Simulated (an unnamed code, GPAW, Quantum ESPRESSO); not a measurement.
# Effective band structure of K2BrCl (Br on 50 % of the Cl sites, one arrangement), part 3 of 8

Wanted: the spectral function A(k,E) of K2BrCl (Br on 50 % of the Cl sites, one arrangement) along the parent's path.

unnamed code, Quantum ESPRESSO 7.5 and GPAW 26.7.0; DFT, LDA, plane-wave PAW, default files, scalar-relativistic (the session's first sound run).

So far, gap on the k-mesh (eV): step 3 (effective bands) 4.22.

The structure was built from a prototype and need not be the compound's stable phase.

**4. With spin–orbit coupling**

This step: DFT, LDA, plane-wave PAW, default files, with spin-orbit coupling (unnamed code).

Spin–orbit coupling splits and shifts levels of heavy atoms, so the bands are solved again with spinors.

File input.yaml:

```yaml
crystal:
  lattice:
    - [0.0, -6.44647, -6.44647]
    - [6.44647, 6.44647, 0.0]
    - [6.44647, 0.0, 6.44647]
  atoms:
    - { symbol: K, position: [0.4891265113, -0.0036244962, -0.0036244962] }
    - { symbol: K, position: [0.4963755038, 0.5036244962, -0.0108734887] }
    - { symbol: K, position: [0.4963755038, -0.0108734887, 0.5036244962] }
    - { symbol: K, position: [0.4963755038, 0.5036244962, 0.5036244962] }
    - { symbol: K, position: [0.0036244962, -0.0036244962, -0.0036244962] }
    - { symbol: K, position: [0.0036244962, 0.5108734887, -0.0036244962] }
    - { symbol: K, position: [0.0036244962, -0.0036244962, 0.5108734887] }
    - { symbol: K, position: [0.0108734887, 0.5036244962, 0.5036244962] }
    - { symbol: Br, position: [0.25, 0.25, 0.25] }
    - { symbol: Cl, position: [0.25, 0.75, 0.25] }
    - { symbol: Cl, position: [0.25, 0.25, 0.75] }
    - { symbol: Cl, position: [0.25, 0.75, 0.75] }
    - { symbol: Br, position: [0.75, 0.25, 0.25] }
    - { symbol: Br, position: [0.75, 0.75, 0.25] }
    - { symbol: Br, position: [0.75, 0.25, 0.75] }
    - { symbol: Cl, position: [0.75, 0.75, 0.75] }
kpoints:
  mp_grid: { grid: [4, 4, 4] }
scf:
  occupations: { method: fermi_dirac, width: 0.02 }
  n_extra_bands: 54
hamiltonian:
  xc: lda
  pseudopotentials: { kind: paw_fr }
output:
  forces: true
  stress: true
  eigenstates:
    kpoints:
      - [0.0, 0.0, 0.0]
      - [-0.1, 0.1, 0.0]
      - [-0.2, 0.2, 0.0]
      - [-0.3, 0.3, 0.0]
      - [-0.4, 0.4, 0.0]
      - [-0.5, 0.5, 0.0]
      # [... 31 more points ...]
      - [0.0, 0.25, 0.25]
      - [0.0, 0.125, 0.125]
    e_range: [-12.0, 8.0]
    unfold: { supercell_matrix: [[-2, 0, 0], [0, 0, 2], [0, 2, 0]] }
magnetization:
  noncollinear: true
  spin_orbit: true
```

Started as:

```sh
$ dft run input.yaml --threads 4 --pin off --max-ram 14336MiB --backend cpu --events-out ev --progress --plain --runs-dir out
```

Numbers of over 12 decimals in the logs are rounded to 6 here.

What it wrote:

```text
[...]
non-collinear run that drives no moment, with spin-orbit: no starting moment large enough to seed its density (crystal.atoms[].spin), no starting occupations that ask for one, no magnetisation constraint and no magnetic field, so the semilocal B_xc is pinned to zero
Crystal: 16 atoms, lattice volume = 535.792 Å³
Basis set: ecut = 420 eV, 10489 PW (Γ)
Bands: 182, of which v1, the nominal top of the filled ones, is band 128 counted from 1 (127 counted from 0)
Symmetry: 48 space group operations + 48 with time reversal
[...]
k-points: 8 of 64
Projection manifold: j_resolved (fully-relativistic pseudo-atomic orbitals)
[...]
SCF iter   1: F=—  HF=-26959.500905 eV  |F-HF|=—  |Δ(HF+E_count)|=         —  Δρ=4.19e-2  dr2=1.57e1  dr2_m=0.00e0 (ungated)  ethr=3.10e-3  |M|=0.00e0 ∫|m|=0.00e0 μB  |m|>n=0.0e0 m-floor=0.0e0 τ_xc=0.0e0  β_m=0.30  ⟨swp⟩=8.9  Hψ=3838  notcnv=0  defer=258
[...]
spin=Noncollinear: Resta preconditioning applied to the charge; magnetization (m_x, m_y, m_z) channels mix plain (no charge-response kernel on spin).
SCF iter   2: F=—  HF=-26955.032554 eV  |F-HF|=—  |Δ(HF+E_count)|=    4.47e0  Δρ=2.13e-2  dr2=4.69e0  dr2_m=0.00e0 (ungated)  ethr=3.10e-3  |M|=0.00e0 ∫|m|=0.00e0 μB  |m|>n=0.0e0 m-floor=0.0e0 τ_xc=0.0e0  β_m=0.47  ⟨swp⟩=3.0  Hψ=1312  notcnv=0  defer=380
[...]
SCF iter   8: F=-26952.927112 eV  HF=-26952.927112 eV  |F-HF|=2.36e-8  |Δ(HF+E_count)|=   9.21e-7  Δρ=1.90e-6  dr2=1.98e-8  dr2_m=0.00e0 (ungated)  ethr=7.81e-11  |M|=0.00e0 ∫|m|=0.00e0 μB  |m|>n=0.0e0 m-floor=0.0e0 τ_xc=0.0e0  ⟨swp⟩=22.8  Hψ=5459  notcnv=0
SCF 1 converged in 8 iterations: F = -26952.927112 eV  dr2 = 1.98e-8
[...]
SCF converged after 8 iterations
Magnetization: |M| = 0.0000 μB,  M = (+0.0000, +0.0000, +0.0000) μB
Absolute magnetization: 0.0000 μB (∫|m|)
  site 0: m = (+0.0000, +0.0000, +0.0000) μB, |m| = 0.0000 μB  (R = 1.31 Å)
  site 1: m = (+0.0000, +0.0000, +0.0000) μB, |m| = 0.0000 μB  (R = 1.31 Å)
  site 2: m = (+0.0000, +0.0000, +0.0000) μB, |m| = 0.0000 μB  (R = 1.31 Å)
  site 3: m = (+0.0000, +0.0000, +0.0000) μB, |m| = 0.0000 μB  (R = 1.31 Å)
  site 4: m = (+0.0000, +0.0000, +0.0000) μB, |m| = 0.0000 μB  (R = 1.31 Å)
  site 5: m = (+0.0000, +0.0000, +0.0000) μB, |m| = 0.0000 μB  (R = 1.31 Å)
  site 6: m = (+0.0000, +0.0000, +0.0000) μB, |m| = 0.0000 μB  (R = 1.31 Å)
  site 7: m = (+0.0000, +0.0000, +0.0000) μB, |m| = 0.0000 μB  (R = 1.31 Å)
  site 8: m = (+0.0000, +0.0000, +0.0000) μB, |m| = 0.0000 μB  (R = 1.35 Å)
  site 9: m = (+0.0000, +0.0000, +0.0000) μB, |m| = 0.0000 μB  (R = 1.31 Å)
  site 10: m = (+0.0000, +0.0000, +0.0000) μB, |m| = 0.0000 μB  (R = 1.31 Å)
  site 11: m = (+0.0000, +0.0000, +0.0000) μB, |m| = 0.0000 μB  (R = 1.31 Å)
  site 12: m = (+0.0000, +0.0000, +0.0000) μB, |m| = 0.0000 μB  (R = 1.35 Å)
  site 13: m = (+0.0000, +0.0000, +0.0000) μB, |m| = 0.0000 μB  (R = 1.35 Å)
  site 14: m = (+0.0000, +0.0000, +0.0000) μB, |m| = 0.0000 μB  (R = 1.35 Å)
  site 15: m = (+0.0000, +0.0000, +0.0000) μB, |m| = 0.0000 μB  (R = 1.31 Å)
Free energy (F): -26952.927112 eV
[...]
Internal energy: -26952.927112 eV  (E = F + TS)
E sigma→0 (E₀):  -26952.927112 eV
Fermi energy:    3.038450 eV
[...]
--- Forces (eV/Å), atoms counted from 1 ---
  atom   1  K     -0.01070265     0.01070265     0.01070265
  atom   2  K     -0.01070265     0.01070265    -0.01070265
  atom   3  K     -0.01070265    -0.01070265     0.01070265
  atom   4  K      0.01070265     0.01070265     0.01070265
  atom   5  K     -0.01070265    -0.01070265    -0.01070265
  atom   6  K      0.01070265     0.01070265    -0.01070265
  atom   7  K      0.01070265    -0.01070265     0.01070265
  atom   8  K      0.01070265    -0.01070265    -0.01070265
  atom   9  Br     0.00000000     0.00000000    -0.00000000
  atom  10  Cl     0.00000000    -0.00000000     0.00000000
  atom  11  Cl     0.00000000    -0.00000000    -0.00000000
  atom  12  Cl     0.00000000    -0.00000000    -0.00000000
  atom  13  Br     0.00000000     0.00000000     0.00000000
  atom  14  Br     0.00000000     0.00000000    -0.00000000
  atom  15  Br     0.00000000     0.00000000     0.00000000
  atom  16  Cl     0.00000000    -0.00000000     0.00000000
  max |Σ_I F_I| component: 3.47e-18 eV/Å
--- Stress (GPa, compression-positive) ---
       -1.792649       0.000000       0.000000
        0.000000      -1.792649      -0.000000
        0.000000      -0.000000      -1.792649
  P = ⅓ Tr σ = -1.7926 GPa (-17.926 kbar)
--- Band table (eV; the first three rows and the last of 8) ---
  k-point 0: bands = [... 124 lower, 0.9810, 0.9810, 0.9810, 0.9810, 5.0676, 5.0676, 6.5546, 6.5546, ... 50 higher]
  k-point 1: bands = [... 124 lower, 0.8489, 0.8489, 0.9453, 0.9453, 5.4669, 5.4669, 6.8060, 6.8060, ... 50 higher]
  k-point 2: bands = [... 124 lower, 0.7350, 0.7350, 0.9058, 0.9058, 6.3395, 6.3395, 6.3713, 6.3713, ... 50 higher]
  k-point 7: bands = [... 124 lower, 0.7610, 0.7610, 0.8300, 0.8300, 6.8806, 6.8806, 6.8897, 6.8897, ... 50 higher]
```

Wall time 14 min (4 threads of Arm Neoverse V2, shared host); peak memory 6.4 GiB.

This step gave:

```
free energy       : -26952.9271 eV
Fermi energy      : 3.038 eV
pressure          : -1.793 GPa
gap on the k-mesh : 4.087 eV
```

A(k,E), total over k along the path and E. Zero: valence-band maximum.

Values in eV⁻¹, 12 rows by 16 columns, each cell a mean:
```
4.8 3.6 0.6 0.4 1.3 2.4 1.9 2.5 4.4 5.1 4.0 2.0 1.3 1.8 2.1 1.2
1.4 1.3 1.9 1.4 1.2 1.2 1.8 1.8 1.4 1.4 1.2 1.4 1.3 1.9 1.9 1.4
0.5 1.3 0.7 1.1 0.7 0.1 0.1 0.7 0.9 0.4 1.1 0.3 0.1 0.0 0.1 0.8
0.8 0.1 0.0 0.0 0.0 0.0 0.0 0.0 0.3 0.9 0.1 0.0 0.0 0.0 0.0 0.0
0.1 0.0 0.0 0.0 0.0 0.0 0.0 0.0 0.0 0.1 0.0 0.0 0.0 0.0 0.0 0.0
2.2 1.5 1.1 1.0 0.8 0.6 0.6 1.0 1.9 2.2 1.5 0.8 0.7 0.5 0.5 0.8
1.6 2.1 2.5 2.7 3.0 3.2 3.2 2.7 1.9 1.6 2.3 2.9 3.0 3.2 3.3 2.9
0.0 0.0 0.1 0.1 0.1 0.1 0.1 0.1 0.0 0.0 0.0 0.1 0.1 0.1 0.1 0.1
0.0 0.0 0.0 0.0 0.0 0.0 0.0 0.0 0.0 0.0 0.0 0.0 0.0 0.0 0.0 0.0
0.0 0.0 0.0 0.0 0.0 0.0 0.0 0.0 0.0 0.0 0.0 0.0 0.0 0.0 0.0 0.0
0.0 0.0 0.0 0.0 0.0 0.0 0.0 0.0 0.0 0.0 0.0 0.0 0.0 0.0 0.0 0.0
0.0 0.0 0.0 0.0 0.0 0.0 0.0 0.0 0.0 0.0 0.0 0.0 0.0 0.0 0.0 0.0
```
Columns: k along the path (Å⁻¹) from 0 to 4.37 (not evenly spaced); rows upwards: E (eV) from -9.64 to 8.87.

Peaks of A(k,E) at the labelled points: for each region the eleven nearest the zero at most, each over 6 % of that point's highest, and the highest may be left out; weight and spread sum the levels within three half widths or 0.3 eV, so near peaks share levels. Peaks of the spectral function:

| point | weight on | E (eV) | A (1/eV) | weight near the peak | rms spread of levels (eV) |
| --- | --- | --- | --- | --- | --- |
| Γ | total | -0.8 | 3.415 | 0.896 | 0.047 |
| Γ | total | -0.48 | 7.611 | 2.314 | 0.095 |
| Γ | total | 0 | 11.56 | 3.164 | 0.086 |
| Γ | total | 4.08 | 7.795 | 1.978 | 0 |
| Γ | total | 7.44 | 23.51 | 5.889 | 0.009 |
| Γ | total | 8.32 | 15.78 | 3.931 | 0 |
| X | total | -1.5 | 0.85 | 0.112 | 0.007 |
| X | total | -1.12 | 7.169 | 2.607 | 0.129 |
| X | total | -0.8 | 5.9 | 2.341 | 0.136 |
| X | total | -0.44 | 5.408 | 2.765 | 0.166 |
| X | total | -0.26 | 4.974 | 2.321 | 0.107 |
| X | total | 5.58 | 7.925 | 1.985 | 0.002 |
| X | total | 7.1 | 7.899 | 1.974 | 0 |
| U | total | -1.04 | 9.113 | 4.289 | 0.128 |
| U | total | -0.42 | 3.891 | 1.569 | 0.102 |
| U | total | 6.32 | 7.603 | 1.959 | 0.035 |
| U | total | 8.1 | 11.75 | 3.729 | 0.041 |
| U | total | 8.84 | 1.273 | 0.301 | 0.047 |
| K | total | -1.04 | 9.113 | 4.289 | 0.128 |
| K | total | -0.42 | 3.891 | 1.569 | 0.102 |
| K | total | 6.32 | 7.603 | 1.959 | 0.035 |
| K | total | 8.1 | 11.75 | 3.729 | 0.041 |
| K | total | 8.84 | 1.273 | 0.301 | 0.047 |
| L | total | -1.52 | 7.696 | 1.901 | 0.006 |
| L | total | -0.82 | 7.61 | 2.52 | 0.067 |
| L | total | -0.42 | 3.497 | 1.847 | 0.188 |
| L | total | -0.24 | 2.754 | 1.506 | 0.16 |
| L | total | 0 | 1.498 | 0.821 | 0.119 |
| L | total | 6.4 | 7.84 | 1.969 | 0.004 |
| L | total | 7.8 | 6.321 | 1.901 | 0.053 |
| W | total | -1.02 | 10.15 | 4.424 | 0.101 |
| W | total | -0.92 | 10.94 | 4.196 | 0.07 |
| W | total | -0.54 | 4.738 | 1.59 | 0.087 |
| W | total | -0.38 | 3.723 | 1.57 | 0.079 |
| W | total | 6.56 | 1.174 | 0.221 | 0.016 |
| W | total | 7.12 | 12.97 | 3.808 | 0.042 |
| W | total | 8.24 | 7.806 | 1.927 | 0 |
| W | total | 8.7 | 1.906 | 0.61 | 0.056 |
| W | total | 8.78 | 1.889 | 0.61 | 0.056 |

Edge weights, by row:

| state (among the solved points) | E (eV) | k1 | k2 | k3 | weight |
| --- | --- | --- | --- | --- | --- |
| valence top | 0 | 0 | 0 | 0 | 0.704 |
| valence top | 0 | 0 | 0.5 | 0 | 0.067 |
| valence top | 0 | 0.5 | 0.5 | 0.5 | 0.067 |
| valence top | 0 | 0.5 | 0 | 0 | 0.067 |
| conduction bottom | 4.087 | 0 | 0 | 0 | 0.989 |

Levels are drawn here with a half width of 0.08 eV, so heights of A(k,E) don't compare between steps with other widths.

The two runs compared:

| quantity | this run | base run | difference |
| --- | --- | --- | --- |
| gap on the k-mesh (eV) | 4.0866 | 4.2242 | -0.138 |

One result that differs is the gap on the k-mesh, 4.09 eV against 4.22 eV.

At this level the gap is 4.09 eV on the k-mesh of the self-consistent run, which can miss the band edges. At -1.8 GPa the cell is away from the equilibrium volume of this level: left free, it would shrink.

(Continued in part 4 of 8.)

[Logs are printed without paths, hosts, clocks, repeated set-up lines and the standing remarks that a program may print on its own settings, such as how far it seeks lower states.]

[Hosts, paths, dates, database ids (printed as entryN), source tags and the programs' standing remarks are cut or masked in the printed files.]

[Maps of the electrostatic potential energy from the unnamed code leave out the sawtooth potential of an applied field or a dipole correction, so their vacuum need not be flat; work functions include it.]
